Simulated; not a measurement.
# The 1T-SiS2 monolayer under a gate

Wanted: Fermi level and gate voltage of the 1T-SiS2 monolayer as it is charged.

Main program and level: unnamed code; plane-wave DFT, PBE-D3(BJ), built-in PAW, in the first sound run; inputs show where later runs differ.

## 1. The starting structure

The cell holds 3 atoms: 2 S and 1 Si. Cell: a = 3.300 Å, b = 3.300 Å, c = 34.589 Å, α = 90.0°, β = 90.0°, γ = 120.0°. Vacuum lies along c.

## 2. Relaxation

The starting cell is a guess, so the in-plane lattice and the atoms are relaxed first, with the slab cut off from its images along the normal.

The input, input.yaml:

```yaml
crystal:
  lattice:
    - [3.3, 0.0, 0.0]
    - [-1.65, 2.8578838325, 0.0]
    - [0.0, 0.0, 34.5888543835]
  atoms:
    - { symbol: S, position: [0.6666666667, 0.3333333333, 0.4741411733] }
    - { symbol: Si, position: [0.0, 0.0, 0.5] }
    - { symbol: S, position: [0.3333333333, 0.6666666667, 0.5258588267] }
  periodic: [true, true, false]
kpoints:
  mp_grid: { grid: [12, 12, 1] }
hamiltonian:
  xc: pbe
  dispersion: d3bj
scf:
  occupations: { method: fermi_dirac, width: 0.05 }
  convergence: { dr2_threshold: 1.0e-09 }
relax:
  f_tol: 0.004
  max_steps: 90
  cell: {}
output:
  write_potential: true
  write_density: true
  volumetric_format: npy
```

Launch:

```sh
> dft run input.yaml --threads 4 --pin off --max-ram 6144MiB --backend cpu --events-out ev --progress --plain --runs-dir out
```

Numbers of over 12 decimals in the logs are rounded to 6 here.

Log:

```text
Warning: relax.cell: scf.convergence.dr2_threshold = 1e-9 eV is looser than the 2.15862920333e-10 eV advised for a relaxation that steers and ends on the stress (1e-10 eV for each atom of the cell: 3, times the square of relax.cell.stress_2d_tol = 0.05 N/m over 11.8 Å (the atoms' height at the walk's start and 5 Å past either face), 4.241e-2 GPa, over a crystal's default 0.05). What an SCF threshold leaves in a stress goes as its square root, and in the free energy as the threshold itself, and one threshold admits the most on a small cell: [figures from the program's tests cut] Set scf.convergence.dr2_threshold to 2.15862920333e-10 eV or tighter. [rest of the remark cut]
Engine: dft, aarch64-unknown-linux-gnu
Pseudopotentials: kind: paw
Pseudopotential: S, paw, valence charge 6, recommended cutoff 420 eV (normal), S.paw
Pseudopotential: Si, paw, valence charge 4, recommended cutoff 420 eV (normal), Si.paw
Functional definition: PBE
  parameter kappa = 0.804
  parameter beta = 0.066725
  exchange = pbe_x(kappa = kappa, mu = beta*pi^2/3)
  correlation = pbe_c(beta = beta)
Crystal: 3 atoms, lattice volume = 326.208 Å³
Basis set: ecut = 420 eV, 6475 PW (Γ), exchange–correlation on 48×48×480 points (8 copies of the dense FFT grid, shifted against one another)
Bands: 12, of which v1, the nominal top of the filled ones, is band 8 counted from 1 (7 counted from 0)
Symmetry: 12 space group operations
Space group: P-3m1 (ITA 164), of the structure as read, at distance tolerance 6.9e-5 Å
k-points: 19 of 144
Non-local potential: S, projectors of the file, l = 0: 2, l = 1: 2, l = 2: 2
Non-local potential: Si, projectors of the file, l = 0: 2, l = 1: 2, l = 2: 2
PAW form: soft (Blöchl's): semilocal exchange-correlation on the pseudo side does not see the compensation charge
PAW one-centre angular grid: S, 110 points (default); XC on 64 Gauss nodes
PAW one-centre angular grid: Si, 110 points (default); XC on 64 Gauss nodes
Initial density: superposition of atomic densities (neutral atoms: chi_scale 0, normalization atom), corrected by the library's trained network
Initial wavefunctions: pseudopotential atomic-orbital guess
Functional: x = pbe(κ = 0.804, μ = 0.219515), c = pbe(β = 0.066725)
SCF iter   1: F=—  HF=-2439.503773 eV  |F-HF|=—  |Δ(HF+E_count)|=         —  Δρ=2.06e-3  dr2=8.90e-3  ethr=1.77e-3  ⟨swp⟩=14.9  Hψ=3067  notcnv=0
preconditioner: auto → Resta (q_TF=auto, 1.651 Å⁻¹)  ε∞=1.5  [insulator: Δε(μ)=1.672 eV  Ē_g=11.965 eV  σ=0.050 eV  W_gap=1.00  n_scr=18 (ndim 8)  ℏωp=8.2 eV  f_vac=0.823  D(μ)=0.00/eV (n_scr^D=0)  ε∞_Penn≈1.5  vacuum switching on, ρ_ref=1.0e-2 e/Å³]
SCF iter   2: F=—  HF=-2439.501712 eV  |F-HF|=—  |Δ(HF+E_count)|=   2.06e-3  Δρ=9.28e-4  dr2=1.56e-3  ethr=5.57e-5  ⟨swp⟩=4.4  Hψ=838  notcnv=0
SCF iter   3: F=—  HF=-2439.502626 eV  |F-HF|=—  |Δ(HF+E_count)|=   9.13e-4  Δρ=2.56e-4  dr2=3.14e-4  ethr=9.75e-6  ⟨swp⟩=3.3  Hψ=511  notcnv=0
SCF iter   4: F=—  HF=-2439.502704 eV  |F-HF|=—  |Δ(HF+E_count)|=   7.79e-5  Δρ=5.24e-5  dr2=6.44e-6  ethr=1.96e-6  ⟨swp⟩=3.2  Hψ=508  notcnv=0
SCF iter   5: F=—  HF=-2439.502706 eV  |F-HF|=—  |Δ(HF+E_count)|=   2.52e-6  Δρ=9.77e-6  dr2=4.98e-7  ethr=4.02e-8  ⟨swp⟩=3.7  Hψ=559  notcnv=0
SCF iter   6: F=—  HF=-2439.502685 eV  |F-HF|=—  |Δ(HF+E_count)|=   2.06e-5  Δρ=1.60e-6  dr2=6.73e-9  ethr=3.11e-9  ⟨swp⟩=3.0  Hψ=443  notcnv=0
SCF iter   7: F=-2439.502686 eV  HF=-2439.502686 eV  |F-HF|=7.98e-10  |Δ(HF+E_count)|=   3.28e-8  Δρ=3.28e-7  dr2=4.06e-10  ethr=6.25e-12  ⟨swp⟩=14.5  Hψ=2151  notcnv=0
SCF 1 converged in 7 iterations: F = -2439.502686 eV  dr2 = 4.06e-10
  greatest PAW one-centre occupation: 0.873 electrons in one spin orbital (limit 2), on the S atom at site 2 (counted from 0), in its partial waves of l = 0
relax step   1: F+E_penalty+E_count = -2439.50268551 eV  Δ(F+E_penalty+E_count) = +0.000e0 eV  max|allowed force component| = 6.382e0 eV/Å  Δτ_max = 0.0000 Å  P = +21.829 N/m  Ω = 326.208 Å³  fix = [c, alpha, beta]  reactions: c +0.000 N/m  (7 SCF iters, accepted)
Crystal: 3 atoms, lattice volume = 330.906 Å³
Basis set: ecut = 420 eV, 6583 PW (Γ), exchange–correlation on 48×48×480 points (8 copies of the dense FFT grid, shifted against one another)
Initial density: handed on by an earlier stage of this run
Initial wavefunctions: those handed on with the density
iter 1 solved again at ethr=2.56e-3 eV; its pass at ethr=3.10e-3 eV (dr2=4.09e-1 eV) is discarded
SCF iter   1: F=—  HF=-2441.653376 eV  |F-HF|=—  |Δ(HF+E_count)|=         —  Δρ=7.91e-3  dr2=3.89e-1  ethr=2.56e-3  ⟨swp⟩=1.1  Hψ=2644  notcnv=0
preconditioner: auto → Resta (q_TF=auto, 1.647 Å⁻¹)  ε∞=1.5  [insulator: Δε(μ)=1.642 eV  Ē_g=11.382 eV  σ=0.050 eV  W_gap=1.00  n_scr=18 (ndim 8)  ℏωp=8.2 eV  f_vac=0.809  D(μ)=0.00/eV (n_scr^D=0)  ε∞_Penn≈1.5  vacuum switching on, ρ_ref=9.4e-3 e/Å³]
SCF iter   2: F=—  HF=-2441.562997 eV  |F-HF|=—  |Δ(HF+E_count)|=   9.04e-2  Δρ=2.95e-3  dr2=3.31e-2  ethr=2.43e-3  ⟨swp⟩=4.3  Hψ=647  notcnv=0
SCF iter   3: F=—  HF=-2441.554933 eV  |F-HF|=—  |Δ(HF+E_count)|=   8.06e-3  Δρ=1.67e-3  dr2=3.76e-3  ethr=2.07e-4  ⟨swp⟩=3.5  Hψ=630  notcnv=0
SCF iter   4: F=—  HF=-2441.554773 eV  |F-HF|=—  |Δ(HF+E_count)|=   1.60e-4  Δρ=1.76e-4  dr2=1.08e-4  ethr=2.35e-5  ⟨swp⟩=2.4  Hψ=382  notcnv=0
SCF iter   5: F=—  HF=-2441.554770 eV  |F-HF|=—  |Δ(HF+E_count)|=   3.07e-6  Δρ=3.14e-5  dr2=2.07e-6  ethr=6.75e-7  ⟨swp⟩=3.4  Hψ=521  notcnv=0
SCF iter   6: F=—  HF=-2441.554633 eV  |F-HF|=—  |Δ(HF+E_count)|=   1.37e-4  Δρ=6.99e-6  dr2=3.25e-7  ethr=1.29e-8  ⟨swp⟩=3.4  Hψ=498  notcnv=0
SCF iter   7: F=—  HF=-2441.554633 eV  |F-HF|=—  |Δ(HF+E_count)|=   5.87e-8  Δρ=1.22e-6  dr2=3.09e-9  ethr=2.03e-9  ⟨swp⟩=2.9  Hψ=423  notcnv=0
SCF iter   8: F=-2441.554633 eV  HF=-2441.554633 eV  |F-HF|=4.04e-10  |Δ(HF+E_count)|=   1.29e-9  Δρ=2.78e-7  dr2=1.77e-10  ethr=6.25e-12  ⟨swp⟩=13.5  Hψ=2038  notcnv=0
SCF 2 converged in 8 iterations: F = -2441.554633 eV  dr2 = 1.77e-10
  greatest PAW one-centre occupation: 0.866 electrons in one spin orbital (limit 2), on the S atom at site 2 (counted from 0), in its partial waves of l = 0
relax step   2: F+E_penalty+E_count = -2441.55463344 eV  Δ(F+E_penalty+E_count) = -2.052e0 eV  max|allowed force component| = 3.488e0 eV/Å  Δτ_max = 0.1950 Å  P = +6.072 N/m  Ω = 330.906 Å³  energy of the carried Pulay correction = -8.827e-5 eV  fix = [c, alpha, beta]  reactions: c +0.000 N/m  (8 SCF iters, accepted)
Crystal: 3 atoms, lattice volume = 325.351 Å³
iter 1 solved again at ethr=1.03e-3 eV; its pass at ethr=3.10e-3 eV (dr2=1.65e-1 eV) is discarded
SCF iter   1: F=—  HF=-2442.372528 eV  |F-HF|=—  |Δ(HF+E_count)|=         —  Δρ=6.40e-3  dr2=1.44e-1  ethr=1.03e-3  ⟨swp⟩=1.8  Hψ=2789  notcnv=0
preconditioner: auto → Resta (q_TF=auto, 1.651 Å⁻¹)  ε∞=1.6  [insulator: Δε(μ)=1.585 eV  Ē_g=10.965 eV  σ=0.050 eV  W_gap=1.00  n_scr=18 (ndim 8)  ℏωp=8.2 eV  f_vac=0.798  D(μ)=0.00/eV (n_scr^D=0)  ε∞_Penn≈1.6  vacuum switching on, ρ_ref=8.7e-3 e/Å³]
SCF iter   2: F=—  HF=-2442.341636 eV  |F-HF|=—  |Δ(HF+E_count)|=   3.09e-2  Δρ=2.76e-3  dr2=2.36e-2  ethr=8.98e-4  ⟨swp⟩=3.6  Hψ=553  notcnv=0
SCF iter   3: F=—  HF=-2442.337136 eV  |F-HF|=—  |Δ(HF+E_count)|=   4.50e-3  Δρ=1.41e-3  dr2=4.58e-3  ethr=1.48e-4  ⟨swp⟩=3.3  Hψ=534  notcnv=0
SCF iter   4: F=—  HF=-2442.336426 eV  |F-HF|=—  |Δ(HF+E_count)|=   7.10e-4  Δρ=1.84e-4  dr2=6.86e-5  ethr=2.86e-5  ⟨swp⟩=2.7  Hψ=435  notcnv=0
SCF iter   5: F=—  HF=-2442.336479 eV  |F-HF|=—  |Δ(HF+E_count)|=   5.29e-5  Δρ=1.88e-5  dr2=9.67e-7  ethr=4.29e-7  ⟨swp⟩=3.3  Hψ=503  notcnv=0
SCF iter   6: F=—  HF=-2442.336463 eV  |F-HF|=—  |Δ(HF+E_count)|=   1.61e-5  Δρ=4.26e-6  dr2=4.02e-8  ethr=6.04e-9  ⟨swp⟩=3.4  Hψ=524  notcnv=0
SCF iter   7: F=—  HF=-2442.336463 eV  |F-HF|=—  |Δ(HF+E_count)|=   3.24e-8  Δρ=9.80e-7  dr2=3.77e-9  ethr=2.52e-10  ⟨swp⟩=3.2  Hψ=493  notcnv=0
SCF iter   8: F=-2442.336463 eV  HF=-2442.336463 eV  |F-HF|=3.42e-10  |Δ(HF+E_count)|=  4.97e-10  Δρ=1.32e-7  dr2=3.88e-11  ethr=6.25e-12  ⟨swp⟩=11.7  Hψ=1832  notcnv=0
SCF 3 converged in 8 iterations: F = -2442.336463 eV  dr2 = 3.88e-11
  greatest PAW one-centre occupation: 0.867 electrons in one spin orbital (limit 2), on the S atom at site 2 (counted from 0), in its partial waves of l = 0
relax step   3: F+E_penalty+E_count = -2442.33646304 eV  Δ(F+E_penalty+E_count) = -7.818e-1 eV  max|allowed force component| = 5.738e-1 eV/Å  Δτ_max = 0.1947 Å  P = -0.205 N/m  Ω = 325.351 Å³  energy of the carried Pulay correction = +1.624e-5 eV  fix = [c, alpha, beta]  reactions: c -0.000 N/m  (8 SCF iters, accepted)
[...]
relax step   4: F+E_penalty+E_count = -2442.35981097 eV  Δ(F+E_penalty+E_count) = -2.335e-2 eV  max|allowed force component| = 1.314e-1 eV/Å  Δτ_max = 0.0504 Å  P = +0.132 N/m  Ω = 319.393 Å³  energy of the carried Pulay correction = +1.303e-4 eV  fix = [c, alpha, beta]  reactions: c +0.000 N/m  (7 SCF iters, accepted)
[...]
relax step   5: F+E_penalty+E_count = -2442.36118099 eV  Δ(F+E_penalty+E_count) = -1.370e-3 eV  max|allowed force component| = 5.609e-3 eV/Å  Δτ_max = 0.0098 Å  P = +0.006 N/m  Ω = 320.688 Å³  energy of the carried Pulay correction = +1.054e-4 eV  fix = [c, alpha, beta]  reactions: c +0.000 N/m  (6 SCF iters, accepted)
[...]
relax step   6: F+E_penalty+E_count = -2442.36118293 eV  Δ(F+E_penalty+E_count) = -1.940e-6 eV  max|allowed force component| = 7.071e-4 eV/Å  Δτ_max = 0.0004 Å  P = -0.001 N/m  Ω = 320.686 Å³  energy of the carried Pulay correction = +1.054e-4 eV  fix = [c, alpha, beta]  reactions: c -0.000 N/m  (4 SCF iters, accepted)
Initial wavefunctions: pseudopotential atomic-orbital guess (no wavefunctions were taken with the density)
iter 1 solved again at ethr=2.60e-7 eV; its pass at ethr=3.10e-3 eV (dr2=4.17e-5 eV) is discarded
SCF iter   1: F=—  HF=-2442.361130 eV  |F-HF|=—  |Δ(HF+E_count)|=         —  Δρ=2.99e-6  dr2=4.42e-9  ethr=2.60e-7  ⟨swp⟩=5.7  Hψ=4115  notcnv=0
eigensolver tolerance schedule: the retry pair's looser diagonalisation over-reported the residual by 9415.98 of it (diagonalisation noise at 3.79 of the residual, at the tolerance the schedule requests for it); recorded, not acted on — ethr = c·dr2/N_el stays at c = 1.0e-1
preconditioner: auto → Resta (q_TF=auto, 1.655 Å⁻¹)  ε∞=1.6  [insulator: Δε(μ)=1.393 eV  Ē_g=10.899 eV  σ=0.050 eV  W_gap=1.00  n_scr=18 (ndim 8)  ℏωp=8.3 eV  f_vac=0.798  D(μ)=0.00/eV (n_scr^D=0)  ε∞_Penn≈1.6  vacuum switching on, ρ_ref=8.6e-3 e/Å³]
SCF iter   2: F=—  HF=-2442.361119 eV  |F-HF|=—  |Δ(HF+E_count)|=   1.14e-5  Δρ=1.50e-6  dr2=2.75e-9  ethr=2.77e-11  ⟨swp⟩=5.6  Hψ=834  notcnv=0
SCF iter   3: F=-2442.361119 eV  HF=-2442.361119 eV  |F-HF|=3.15e-9  |Δ(HF+E_count)|=   4.06e-9  Δρ=9.12e-7  dr2=2.64e-10  ethr=6.25e-12  ⟨swp⟩=14.9  Hψ=2470  notcnv=0
SCF 7 converged in 3 iterations: F = -2442.361119 eV  dr2 = 2.64e-10
relax step   7: F+E_penalty+E_count = -2442.36111897 eV  Δ(F+E_penalty+E_count) = +6.396e-5 eV  max|allowed force component| = 6.817e-4 eV/Å  Δτ_max = 0.0000 Å  P = -0.006 N/m  Ω = 320.686 Å³  fix = [c, alpha, beta]  reactions: c -0.000 N/m  stress off target by 5.89e-3 N/m on what of the cell is left free  SCF on the basis re-selected at this cell (its energy is not comparable with the rows above)  (3 SCF iters)
basis re-selected at this cell: Δ(F+E_penalty+E_count) = +6.396e-5 eV, ΔP = -0.005 N/m vs the last step (what re-selecting the basis moved, of the pressure what is left beyond the Pulay correction that the steps carried, after the strain that the cell walked since its last selection, with what the two solves' SCF thresholds leave and, on support functions, any second-order correction that the steps lacked; it is no m [...]
SCF converged after 3 iterations
Free energy (F): -2442.361119 eV
Harris-Foulkes:  -2442.361119 eV  (|F-HF|=3.15e-9)
Internal energy: -2442.361119 eV  (E = F + TS)
E sigma→0 (E₀):  -2442.361119 eV
Entropy (-TS):   -0.000000 eV (-0.000 meV/atom)
Fermi energy:    -5.682932 eV
--- Per-component energies (eV) ---
  E_band       = -191.383225
  E_kinetic    = 259.586144
  E_local      = -18144.144229  (includes V_loc(G=0)·N_el)
  E_nonlocal   = 80.516752
  E_hartree    = 8924.583116
  E_xc         = -251.184261
  E_vxc        = -224.153135  (∫ρ·V_xc dr)
  E_paw        = -1713.237098  (= ΣΔE_a)
  E_vpaw       = -12.354963  (= ΣTr[D̂ρ^β])
  E_aug_tail   = 0.000008  (compensation charges beyond the density's cutoff)
  E_ewald      = 8402.288661
  E_disp       = -0.770214  (pairwise vdW)
  E_smearing   = -0.000000  (= −TS)
  E_closure    = 0.000000  (closes the sum)
  Σ components = -2442.361119   (vs F -2442.361119, Δ=0.00e0)
--- Forces (eV/Å), atoms counted from 1 ---
  atom   1  S      0.00000000    -0.00000000     0.00068168
  atom   2  Si     0.00000000     0.00000000     0.00000000
  atom   3  S     -0.00000000     0.00000000    -0.00068168
  max |Σ_I F_I| component: 1.85e-17 eV/Å
--- 2D stress c σ (N/m, compression-positive) ---
       -0.005888       0.000000       0.000000
        0.000000      -0.005888       0.000000
        0.000000       0.000000      -0.000000
  P = ½ c Tr σ = -0.0059 N/m
--- Band table (eV; the first three rows and the last of 19) ---
  k-point 0: bands = [... 4 lower, -6.8294, -6.8294, -6.7538, -6.7538, -2.3836, -1.7563, -1.1521, -1.1521]
  k-point 1: bands = [... 4 lower, -7.5457, -7.3687, -6.9785, -6.4434, -2.1338, -1.4063, -1.0001, -0.9444]
  k-point 2: bands = [... 4 lower, -8.0044, -7.9507, -7.4615, -6.4063, -2.6817, -0.8878, -0.3907, -0.1870]
  k-point 18: bands = [... 4 lower, -11.3023, -10.8350, -7.5158, -7.5158, -3.2639, 0.1033, 0.1033, 1.4632]
  the weakly bound empty levels are not read free of the cell's end (no_gap_told)
--- Relaxed structure (6 steps of the walk, 6 accepted, 1 SCFs on fresh bases) ---
  F+E_penalty+E_count = -2442.36111897 eV   max|allowed force component| = 6.817e-4 eV/Å   (the final SCF, on the basis selected at the relaxed cell)
  cell:  # Å, volume = 320.6857 Å³
    - [3.271948, 0.0, 0]
    - [-1.635974, 2.833590, 0]
    - [0, 0, 34.5888543835]
  atoms:
    - { symbol: S, position: [0.666667, 0.333333, 0.461691] }
    - { symbol: Si, position: [0, 0, 0.500000] }
    - { symbol: S, position: [0.333333, 0.666667, 0.538309] }
```

Run time: 8.4 s. Hardware: 4 threads of Arm Neoverse V2, shared host; peak memory 0.57 GiB; 31 s of CPU time.

Relaxation path:

| step | energy less that of the first step (eV) | largest force component (eV/Å) | volume (Å³) |
| --- | --- | --- | --- |
| 1 | 0.0000 | 6.3821 | 326.21 |
| 2 | -2.0519 | 3.4875 | 330.91 |
| 3 | -2.8338 | 0.5738 | 325.35 |
| 4 | -2.8571 | 0.1314 | 319.39 |
| 5 | -2.8585 | 0.0056 | 320.69 |
| 6 | -2.8585 | 0.0007 | 320.69 |
| 7* | -2.8584 | 0.0007 | 320.69 |

Relaxation steps marked * repeat the geometry before them on a plane-wave basis chosen anew for their cell, so energy and pressure can jump there.

The run keeps the 12 symmetry operations that it works with, so distortions that break them were not tested.

| cell as run | before | after | change |
| --- | --- | --- | --- |
| a (Å) | 3.300 | 3.272 | -0.9 % |
| b (Å) | 3.300 | 3.272 | -0.9 % |

The atoms that moved most (Å, along periodic axes as changes of fractional coordinates times the final cell, across vacuum about the mean position):

| atom | dx | dy | dz | length |
| --- | --- | --- | --- | --- |
| S1 | 0.000 | 0.000 | -0.431 | 0.431 |
| S3 | 0.000 | 0.000 | 0.431 | 0.431 |

The relaxed structure:

```xyz
3
Lattice="3.2719 0.0000 0.0000 -1.6360 2.8336 0.0000 0.0000 0.0000 34.5889" Properties=species:S:1:pos:R:3
S     1.6360    0.9445   15.9694
Si    0.0000    0.0000   17.2944
S     0.0000    1.8891   18.6195
```

The lattice constant a goes from 3.300 to 3.272 Å.

(Continued in part 2 of 4.)

[Logs are printed without paths, hosts, clocks, repeated set-up lines and the standing remarks that a program may print on its own settings, such as how far it seeks lower states.]

[Hosts, paths, dates, database ids (printed as entryN), source tags and the programs' standing remarks are cut or masked in the printed files.]

[Maps of the electrostatic potential energy from the program leave out the sawtooth potential of an applied field or a dipole correction, so their vacuum need not be flat; planar profiles and work functions include it.]
